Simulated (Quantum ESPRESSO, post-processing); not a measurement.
# Si/GaP(110) interfaces, stepped through the in-plane cubic lattice constant, part 7 of 10

What law, if any, do the results for Si/GaP(110) interfaces follow against the in-plane cubic lattice constant?

Quantum ESPRESSO 7.5; plane-wave DFT, LDA, GBRV ultrasoft pseudopotentials.

So far. Step 11 (Relaxing cell and ions, 5.349 Å):  The last row is no step: it is a fresh SCF in the final cell with a new plane-wave basis, -0 meV from the row before. Step 13 (Variable-cell relaxation, 5.349 Å):  The last row is no step: it is a fresh SCF in the final cell with a new plane-wave basis, +1 meV from the row before.

## Step 14: Self-consistent run, 5.349 Å

m1.bulk.in reads:

```
&control
  prefix = 'm1.bulk'
  outdir = './out'
  pseudo_dir = './pseudo'
  calculation = 'scf'
  tprnfor = .true.
/
&system
  ibrav = 0
  nat = 4
  ntyp = 2
  ecutwfc = 40
  ecutrho = 200
  occupations = 'smearing'
  smearing = 'fd'
  degauss = 0.002
  nbnd = 28
/
&electrons
  conv_thr = 1e-09
  mixing_beta = 0.4
  electron_maxstep = 120
/
ATOMIC_SPECIES
  Ga  69.7230  ga_lda_v1.4.uspp.F.UPF
  P   30.9738  p_lda_v1.5.uspp.F.UPF
CELL_PARAMETERS angstrom
  5.34900000000000 0.00000000000000 0.00000000000000
  0.00000000000000 3.78231417300000 0.00000000000000
  0.00000000000000 0.00000000000000 3.83738478400000
ATOMIC_POSITIONS crystal
  Ga  -0.001080884000 0.000000000000 0.000000000000
  P   0.251080813600 0.500000000000 0.000000000000
  Ga  0.498919260600 0.500000000000 0.500000000000
  P   0.751080809700 0.000000000000 0.500000000000
K_POINTS automatic
  6 8 8 0 0 0
```

Command:

```console
> OMP_NUM_THREADS=1 mpirun -n 4 pw.x -nk 4 -in m1.bulk.in > m1.bulk.out
```

The log of the run:

```text
[banner, memory and clock lines left out]
Program PWSCF v.7.5 starts
[...]
Message from routine setup:
[...]
number of electrons       =        48.00
     number of Kohn-Sham states=           28
     kinetic-energy cutoff     =      40.0000  Ry
     charge density cutoff     =     200.0000  Ry
[...]
number of k points=   100  Fermi-Dirac smearing, width (Ry)=  0.0020
[...]
Dense  grid:    24989 G-vectors     FFT dimensions: (  45,  36,  36)
[...]
Starting wfcs are   32 randomized atomic wfcs
[...]
estimated scf accuracy    <      14.25028418 Ry
[...]
estimated scf accuracy    <       1.89830263 Ry
[...]
estimated scf accuracy    <       0.20700812 Ry
[...]
estimated scf accuracy    <       0.00980656 Ry
[...]
estimated scf accuracy    <       0.00017712 Ry
[...]
estimated scf accuracy    <       0.00013362 Ry
[...]
estimated scf accuracy    <       0.00003192 Ry
[...]
estimated scf accuracy    <       0.00000188 Ry
[...]
estimated scf accuracy    <       0.00000021 Ry
[...]
estimated scf accuracy    <          2.7E-09 Ry
[...]
estimated scf accuracy    <          2.6E-09 Ry
[...]
the Fermi energy is     8.7074 ev
!    total energy              =    -861.18636980 Ry
     estimated scf accuracy    <          4.2E-11 Ry
     smearing contrib. (-TS)   =      -0.00000000 Ry
     internal energy E=F+TS    =    -861.18636980 Ry
[...]
one-electron contribution =    -784.40024840 Ry
     hartree contribution      =     409.17015636 Ry
     xc contribution           =    -107.47219945 Ry
     ewald contribution        =    -378.48407831 Ry
     convergence has been achieved in  12 iterations
[...]
Total force =     0.000029     Total SCF correction =     0.000003
[...]
```

The job ended after 39 s (4 MPI ranks of Arm Neoverse V1, shared host; peak memory 0.39 GiB; 2.6 min of CPU time).

This step gave:

```
free energy                          : -11717.0375 eV
Fermi energy                         : 8.707 eV
valence top, on the run's zero       : 8.094 eV
conduction bottom, on the run's zero : 9.353 eV
gap by band count                    : 1.258 eV
```

## Step 15: Self-consistent run, 5.349 Å

System of this step: Si/GaP(110) superlattice, 6 + 6 layers, a = 5.349 Å in the plane. The cell holds 24 atoms: 12 Si, 6 Ga and 6 P. Cell: a = 5.349 Å, b = 3.782 Å, c = 23.075 Å, α = 90.0°, β = 90.0°, γ = 90.0°. The structure's axis is c.

m1.scf.in reads:

```
&control
  prefix = 'm1.scf'
  outdir = './out'
  pseudo_dir = './pseudo'
  calculation = 'scf'
  tprnfor = .true.
/
&system
  ibrav = 0
  nat = 24
  ntyp = 3
  ecutwfc = 40
  ecutrho = 200
  occupations = 'smearing'
  smearing = 'fd'
  degauss = 0.002
/
&electrons
  conv_thr = 1e-08
  mixing_beta = 0.4
  electron_maxstep = 160
  mixing_mode = 'TF'
  mixing_ndim = 12
/
ATOMIC_SPECIES
  Si  28.0850  si_lda_v1.uspp.F.UPF
  Ga  69.7230  ga_lda_v1.4.uspp.F.UPF
  P   30.9738  p_lda_v1.5.uspp.F.UPF
CELL_PARAMETERS angstrom
  5.34900000000000 0.00000000000000 0.00000000000000
  0.00000000000000 3.78231417300000 0.00000000000000
  0.00000000000000 0.00000000000000 23.07476955900000
ATOMIC_POSITIONS crystal
  Si  -0.001315404900 0.000000000000 0.000000000000
  Si  0.251315398000 0.500000000000 0.000000000000
  Si  0.498684595000 0.500000000000 0.083515570094
  Si  0.751315411800 0.000000000000 0.083515570094
  Si  -0.001315404900 0.000000000000 0.167031140187
  Si  0.251315398000 0.500000000000 0.167031140187
  Si  0.498684595000 0.500000000000 0.250546710281
  Si  0.751315411800 0.000000000000 0.250546710281
  Si  -0.001315404900 0.000000000000 0.334062280375
  Si  0.251315398000 0.500000000000 0.334062280375
  Si  0.498684595000 0.500000000000 0.417577850468
  Si  0.751315411800 0.000000000000 0.417577850468
  Ga  -0.001080884000 0.000000000000 0.501093420562
  P   0.251080813600 0.500000000000 0.501093420562
  Ga  0.498919260600 0.500000000000 0.584244517135
  P   0.751080809700 0.000000000000 0.584244517135
  Ga  -0.001080884000 0.000000000000 0.667395613708
  P   0.251080813600 0.500000000000 0.667395613708
  Ga  0.498919260600 0.500000000000 0.750546710281
  P   0.751080809700 0.000000000000 0.750546710281
  Ga  -0.001080884000 0.000000000000 0.833697806854
  P   0.251080813600 0.500000000000 0.833697806854
  Ga  0.498919260600 0.500000000000 0.916848903427
  P   0.751080809700 0.000000000000 0.916848903427
K_POINTS automatic
  4 6 1 0 0 0
```

Command:

```console
> OMP_NUM_THREADS=1 mpirun -n 4 pw.x -nk 2 -in m1.scf.in > m1.scf.out
```

The log of the run:

```text
[banner, memory and clock lines left out]
Program PWSCF v.7.5 starts
[...]
Message from routine setup:
[...]
number of electrons       =       192.00
     number of Kohn-Sham states=          115
     kinetic-energy cutoff     =      40.0000  Ry
     charge density cutoff     =     200.0000  Ry
[...]
number of k points=    12  Fermi-Dirac smearing, width (Ry)=  0.0020
[...]
Dense  grid:   150489 G-vectors     FFT dimensions: (  45,  36, 200)
[...]
Starting wfcs are  144 randomized atomic wfcs
[...]
estimated scf accuracy    <    1999.24874490 Ry
[...]
negative rho (up, down):  6.581E-01 0.000E+00
[...]
estimated scf accuracy    <    1448.27741910 Ry
[...]
negative rho (up, down):  5.178E-02 0.000E+00
[...]
estimated scf accuracy    <      89.09324486 Ry
[...]
negative rho (up, down):  4.808E-02 0.000E+00
[...]
estimated scf accuracy    <      11.87557232 Ry
[...]
negative rho (up, down):  1.344E-01 0.000E+00
[...]
estimated scf accuracy    <      22.70640015 Ry
[...]
negative rho (up, down):  1.082E-02 0.000E+00
[...]
estimated scf accuracy    <       4.73247458 Ry
[...]
estimated scf accuracy    <       0.86407230 Ry
[...]
estimated scf accuracy    <       0.05332767 Ry
[...]
estimated scf accuracy    <       0.04176728 Ry
[...]
estimated scf accuracy    <       0.01087140 Ry
[...]
estimated scf accuracy    <       0.00428097 Ry
[...]
estimated scf accuracy    <       0.00138440 Ry
[...]
estimated scf accuracy    <       0.00011478 Ry
[...]
estimated scf accuracy    <       0.00001396 Ry
[...]
estimated scf accuracy    <       0.00000362 Ry
[...]
estimated scf accuracy    <       0.00000179 Ry
[...]
estimated scf accuracy    <       0.00000028 Ry
[...]
estimated scf accuracy    <       0.00000012 Ry
[...]
estimated scf accuracy    <       0.00000003 Ry
[...]
the Fermi energy is     7.6334 ev
!    total energy              =   -2699.08709428 Ry
     estimated scf accuracy    <          3.5E-09 Ry
     smearing contrib. (-TS)   =      -0.00000010 Ry
     internal energy E=F+TS    =   -2699.08709418 Ry
[...]
one-electron contribution =   -5354.80508312 Ry
     hartree contribution      =    2747.15987270 Ry
     xc contribution           =    -374.32047207 Ry
     ewald contribution        =     282.87858831 Ry
     convergence has been achieved in  20 iterations
[...]
Total force =     0.046493     Total SCF correction =     0.000243
[...]
```

The job ended after 6.5 min (4 MPI ranks; peak memory 1.4 GiB; 26 min of CPU time).

This step gave:

```
free energy  : -36722.9507 eV
Fermi energy : 7.633 eV
```

## Step 16: The line-up

Numbers from this step:

- mean potential in the stack, first crystal: 2.305 eV
- valence top over the bulk's mean potential, first crystal: 5.071 eV
- conduction bottom over the bulk's mean potential, first crystal: 5.345 eV
- slope of the running mean in the stack, first crystal: -6.52e-5 eV/Å
- period along the stack, first crystal: 3.854 Å
- mean potential in the stack, second crystal: 2.098 eV
- valence top over the bulk's mean potential, second crystal: 4.976 eV
- conduction bottom over the bulk's mean potential, second crystal: 6.234 eV
- slope of the running mean in the stack, second crystal: -1.03e-4 eV/Å
- period along the stack, second crystal: 3.837 Å

## Step 17: Variable-cell relaxation, 5.434 Å

System of this step: Si, held at a = 5.434 Å in the (110) plane. Symmetry: Imma, No. 74, orthorhombic system. The conventional cell has a = 3.779 Å, b = 3.842 Å, c = 5.434 Å, α = 90.00°, β = 90.00°, γ = 90.00°. Nearest to Si lie 4 Si at 2.33 to 2.35 Å.

m6.first.relax.in reads:

```
&control
  prefix = 'm6.first.relax'
  outdir = './out'
  pseudo_dir = './pseudo'
  nstep = 70
  forc_conv_thr = 0.0004
  calculation = 'vc-relax'
/
&system
  ibrav = 0
  nat = 4
  ntyp = 1
  ecutwfc = 48
  ecutrho = 240
  occupations = 'smearing'
  smearing = 'fd'
  degauss = 0.002
/
&electrons
  conv_thr = 1e-09
  mixing_beta = 0.4
  electron_maxstep = 120
/
&ions
/
&cell
  cell_dofree = 'z'
  press_conv_thr = 0.4
/
ATOMIC_SPECIES
  Si  28.0850  si_lda_v1.uspp.F.UPF
CELL_PARAMETERS angstrom
  5.43400000000000 0.00000000000000 0.00000000000000
  0.00000000000000 3.84241824896770 0.00000000000000
  0.00000000000000 0.00000000000000 3.77940258968463
ATOMIC_POSITIONS crystal
  Si  0.000000000000 0.000000000000 0.000000000000
  Si  0.250000000000 0.500000000000 0.000000000000
  Si  0.500000000000 0.500000000000 0.500000000000
  Si  0.750000000000 0.000000000000 0.500000000000
K_POINTS automatic
  3 4 4 0 0 0
```

Command:

```console
> OMP_NUM_THREADS=1 mpirun -n 4 pw.x -nk 2 -in m6.first.relax.in > m6.first.relax.out
```

The log of the run:

```text
[banner, memory and clock lines left out]
Program PWSCF v.7.5 starts
[...]
Message from routine setup:
[...]
number of electrons       =        16.00
     number of Kohn-Sham states=           12
     kinetic-energy cutoff     =      48.0000  Ry
     charge density cutoff     =     240.0000  Ry
[...]
number of k points=    18  Fermi-Dirac smearing, width (Ry)=  0.0020
[...]
Dense  grid:    33407 G-vectors     FFT dimensions: (  54,  36,  36)
[...]
Starting wfcs are   16 randomized atomic wfcs
[...]
estimated scf accuracy    <       0.12250011 Ry
[...]
estimated scf accuracy    <       0.03294458 Ry
[...]
estimated scf accuracy    <       0.00063104 Ry
[...]
estimated scf accuracy    <       0.00009797 Ry
[...]
estimated scf accuracy    <       0.00000121 Ry
[...]
estimated scf accuracy    <       0.00000080 Ry
[...]
estimated scf accuracy    <       0.00000004 Ry
[...]
the Fermi energy is     6.4505 ev
!    total energy              =     -38.51032466 Ry
     estimated scf accuracy    <          5.8E-10 Ry
     smearing contrib. (-TS)   =      -0.00000046 Ry
     internal energy E=F+TS    =     -38.51032420 Ry
[...]
one-electron contribution =      10.31015227 Ry
     hartree contribution      =       2.22077584 Ry
     xc contribution           =     -17.28391161 Ry
     ewald contribution        =     -33.75734070 Ry
     convergence has been achieved in   8 iterations
[...]
Total force =     0.012493     Total SCF correction =     0.000005
[...]
estimated scf accuracy    <       0.00001876 Ry
[...]
estimated scf accuracy    <       0.00000429 Ry
[...]
estimated scf accuracy    <       0.00000017 Ry
[...]
estimated scf accuracy    <       0.00000005 Ry
[...]
estimated scf accuracy    <          1.4E-09 Ry
[...]
the Fermi energy is     6.4158 ev
!    total energy              =     -38.51074847 Ry
     estimated scf accuracy    <          2.4E-10 Ry
     smearing contrib. (-TS)   =      -0.00000049 Ry
     internal energy E=F+TS    =     -38.51074799 Ry
[...]
one-electron contribution =      10.24194908 Ry
     hartree contribution      =       2.22747453 Ry
     xc contribution           =     -17.27235800 Ry
     ewald contribution        =     -33.70781359 Ry
     convergence has been achieved in   6 iterations
[...]
Total force =     0.001973     Total SCF correction =     0.000011
[...]
estimated scf accuracy    <       0.00001270 Ry
[...]
estimated scf accuracy    <       0.00000242 Ry
[...]
estimated scf accuracy    <       0.00000008 Ry
[...]
estimated scf accuracy    <       0.00000002 Ry
[...]
estimated scf accuracy    <          1.7E-09 Ry
[...]
estimated scf accuracy    <          4.0E-10 Ry
[...]
the Fermi energy is     6.3773 ev
!    total energy              =     -38.51088049 Ry
     estimated scf accuracy    <          2.3E-12 Ry
     smearing contrib. (-TS)   =      -0.00000039 Ry
     internal energy E=F+TS    =     -38.51088010 Ry
[...]
one-electron contribution =      10.17545036 Ry
     hartree contribution      =       2.23453380 Ry
     xc contribution           =     -17.26153277 Ry
     ewald contribution        =     -33.65933149 Ry
     convergence has been achieved in   7 iterations
[...]
Total force =     0.003649     Total SCF correction =     0.000000
[...]
estimated scf accuracy    <       0.00000091 Ry
[...]
estimated scf accuracy    <       0.00000017 Ry
[...]
estimated scf accuracy    <          7.0E-09 Ry
[...]
estimated scf accuracy    <          4.3E-10 Ry
[...]
estimated scf accuracy    <          6.5E-11 Ry
[...]
the Fermi energy is     6.3607 ev
!    total energy              =     -38.51090093 Ry
     estimated scf accuracy    <          6.4E-12 Ry
     smearing contrib. (-TS)   =      -0.00000029 Ry
     internal energy E=F+TS    =     -38.51090064 Ry
[...]
one-electron contribution =      10.15319683 Ry
     hartree contribution      =       2.23700911 Ry
     xc contribution           =     -17.25799564 Ry
     ewald contribution        =     -33.64311094 Ry
     convergence has been achieved in   6 iterations
[...]
Total force =     0.002979     Total SCF correction =     0.000002
[...]
estimated scf accuracy    <       0.00000063 Ry
[...]
estimated scf accuracy    <       0.00000017 Ry
[...]
estimated scf accuracy    <          7.0E-09 Ry
[...]
estimated scf accuracy    <          1.6E-10 Ry
[...]
the Fermi energy is     6.3458 ev
!    total energy              =     -38.51091360 Ry
     estimated scf accuracy    <          7.1E-12 Ry
     smearing contrib. (-TS)   =      -0.00000022 Ry
     internal energy E=F+TS    =     -38.51091339 Ry
[...]
one-electron contribution =      10.13587844 Ry
     hartree contribution      =       2.23896761 Ry
     xc contribution           =     -17.25526854 Ry
     ewald contribution        =     -33.63049088 Ry
     convergence has been achieved in   5 iterations
[...]
Total force =     0.000733     Total SCF correction =     0.000000
[...]
estimated scf accuracy    <       0.00000002 Ry
[...]
estimated scf accuracy    <          6.8E-09 Ry
[...]
estimated scf accuracy    <          2.6E-10 Ry
[...]
the Fermi energy is     6.3454 ev
!    total energy              =     -38.51091410 Ry
     estimated scf accuracy    <          5.4E-12 Ry
     smearing contrib. (-TS)   =      -0.00000021 Ry
     internal energy E=F+TS    =     -38.51091389 Ry
[...]
one-electron contribution =      10.13633475 Ry
     hartree contribution      =       2.23893090 Ry
     xc contribution           =     -17.25535414 Ry
     ewald contribution        =     -33.63082540 Ry
     convergence has been achieved in   4 iterations
[...]
Total force =     0.000098     Total SCF correction =     0.000002
[...]
number of electrons       =        16.00
     number of Kohn-Sham states=           12
     kinetic-energy cutoff     =      48.0000  Ry
     charge density cutoff     =     240.0000  Ry
[...]
number of k points=    18  Fermi-Dirac smearing, width (Ry)=  0.0020
[...]
Dense  grid:    33771 G-vectors     FFT dimensions: (  54,  36,  36)
[...]
Starting wfcs are   16 randomized atomic wfcs
[...]
estimated scf accuracy    <       0.12215574 Ry
[...]
estimated scf accuracy    <       0.03198585 Ry
[...]
estimated scf accuracy    <       0.00056904 Ry
[...]
estimated scf accuracy    <       0.00003132 Ry
[...]
estimated scf accuracy    <       0.00000453 Ry
[...]
estimated scf accuracy    <       0.00000014 Ry
[...]
estimated scf accuracy    <       0.00000002 Ry
[...]
estimated scf accuracy    <          1.9E-09 Ry
[...]
estimated scf accuracy    <          4.3E-11 Ry
[...]
the Fermi energy is     6.3454 ev
!    total energy              =     -38.51091490 Ry
     estimated scf accuracy    <          5.0E-13 Ry
     smearing contrib. (-TS)   =      -0.00000021 Ry
     internal energy E=F+TS    =     -38.51091469 Ry
[...]
one-electron contribution =      10.13633440 Ry
     hartree contribution      =       2.23893048 Ry
     xc contribution           =     -17.25535417 Ry
     ewald contribution        =     -33.63082540 Ry
     convergence has been achieved in  10 iterations
[...]
Total force =     0.000098     Total SCF correction =     0.000000
[...]
```

The job ended after 24 s (4 MPI ranks; peak memory 0.31 GiB; 94 s of CPU time).

Relaxation path:

| step | energy less that of the first step (eV) | largest force (eV/Å) | volume (Å³) |
| --- | --- | --- | --- |
| 1 | 0.0000 | 0.1606 | 78.91 |
| 2 | -0.0058 | 0.0254 | 79.27 |
| 3 | -0.0076 | 0.0469 | 79.62 |
| 4 | -0.0078 | 0.0383 | 79.73 |
| 5 | -0.0080 | 0.0094 | 79.82 |
| 6 | -0.0080 | 0.0013 | 79.82 |
| 7 | -0.0080 | 0.0013 | 79.82 |

| cell as run | before | after | change |
| --- | --- | --- | --- |
| a (Å) | 5.434 | 5.434 | +0.0 % |
| b (Å) | 3.842 | 3.842 | +0.0 % |
| c (Å) | 3.779 | 3.823 | +1.1 % |
| volume (Å³/atom) | 19.73 | 19.95 | +1.1 % |

 The last row is no step: it is a fresh SCF in the final cell with a new plane-wave basis, -0 meV from the row before.

Numbers from this step:

| Item | Value |
| --- | --- |
| free energy | -523.9677 eV |
| Fermi energy | 6.345 eV |

## Step 18: SCF with pw.x, 5.434 Å

m6.first.bulk.in reads:

```
&control
  prefix = 'm6.first.bulk'
  outdir = './out'
  pseudo_dir = './pseudo'
  calculation = 'scf'
  tprnfor = .true.
/
&system
  ibrav = 0
  nat = 4
  ntyp = 1
  ecutwfc = 40
  ecutrho = 200
  occupations = 'smearing'
  smearing = 'fd'
  degauss = 0.002
  nbnd = 12
/
&electrons
  conv_thr = 1e-09
  mixing_beta = 0.4
  electron_maxstep = 120
/
ATOMIC_SPECIES
  Si  28.0850  si_lda_v1.uspp.F.UPF
CELL_PARAMETERS angstrom
  5.43400000000000 0.00000000000000 0.00000000000000
  0.00000000000000 3.84241824900000 0.00000000000000
  0.00000000000000 0.00000000000000 3.82270665500000
ATOMIC_POSITIONS crystal
  Si  0.000339440900 0.000000000000 0.000000000000
  Si  0.249660560700 0.500000000000 0.000000000000
  Si  0.500339437900 0.500000000000 0.500000000000
  Si  0.749660560500 0.000000000000 0.500000000000
K_POINTS automatic
  6 8 8 0 0 0
```

Command:

```console
> OMP_NUM_THREADS=1 mpirun -n 4 pw.x -nk 4 -in m6.first.bulk.in > m6.first.bulk.out
```

The log of the run:

```text
[banner, memory and clock lines left out]
Program PWSCF v.7.5 starts
[...]
Message from routine setup:
[...]
number of electrons       =        16.00
     number of Kohn-Sham states=           12
     kinetic-energy cutoff     =      40.0000  Ry
     charge density cutoff     =     200.0000  Ry
[...]
number of k points=   100  Fermi-Dirac smearing, width (Ry)=  0.0020
[...]
Dense  grid:    25755 G-vectors     FFT dimensions: (  48,  36,  36)
[...]
Starting wfcs are   16 randomized atomic wfcs
[...]
estimated scf accuracy    <       0.11591509 Ry
[...]
estimated scf accuracy    <       0.03109816 Ry
[...]
estimated scf accuracy    <       0.00059616 Ry
[...]
estimated scf accuracy    <       0.00007607 Ry
[...]
estimated scf accuracy    <       0.00000125 Ry
[...]
estimated scf accuracy    <       0.00000065 Ry
[...]
estimated scf accuracy    <          2.2E-09 Ry
[...]
the Fermi energy is     6.2871 ev
!    total energy              =     -38.52069117 Ry
     estimated scf accuracy    <          5.6E-10 Ry
     smearing contrib. (-TS)   =      -0.00000013 Ry
     internal energy E=F+TS    =     -38.52069104 Ry
[...]
one-electron contribution =      10.13566100 Ry
     hartree contribution      =       2.22302626 Ry
     xc contribution           =     -17.24855291 Ry
     ewald contribution        =     -33.63082540 Ry
     convergence has been achieved in   8 iterations
[...]
Total force =     0.000053     Total SCF correction =     0.000001
[...]
```

Run time: 14 s. Hardware: 4 MPI ranks; peak memory 0.33 GiB; 55 s of CPU time.

Read from the output:

| Item | Value |
| --- | --- |
| free energy | -524.1007 eV |
| Fermi energy | 6.287 eV |
| valence top, on the run's zero | 6.073 eV |
| conduction bottom, on the run's zero | 6.524 eV |
| gap by band count | 0.4514 eV |

(Continued in part 8 of 10.)

[Logs are printed without paths, hosts, clocks, repeated set-up lines and the standing remarks that a program may print on its own settings, such as how far it seeks lower states.]

[Hosts, paths, dates, database ids (printed as entryN), source tags and the programs' standing remarks are cut or masked in the printed files.]

[Maps of the electrostatic potential energy from the unnamed code leave out the sawtooth potential of an applied field or a dipole correction, so their vacuum need not be flat; planar profiles and work functions include it.]
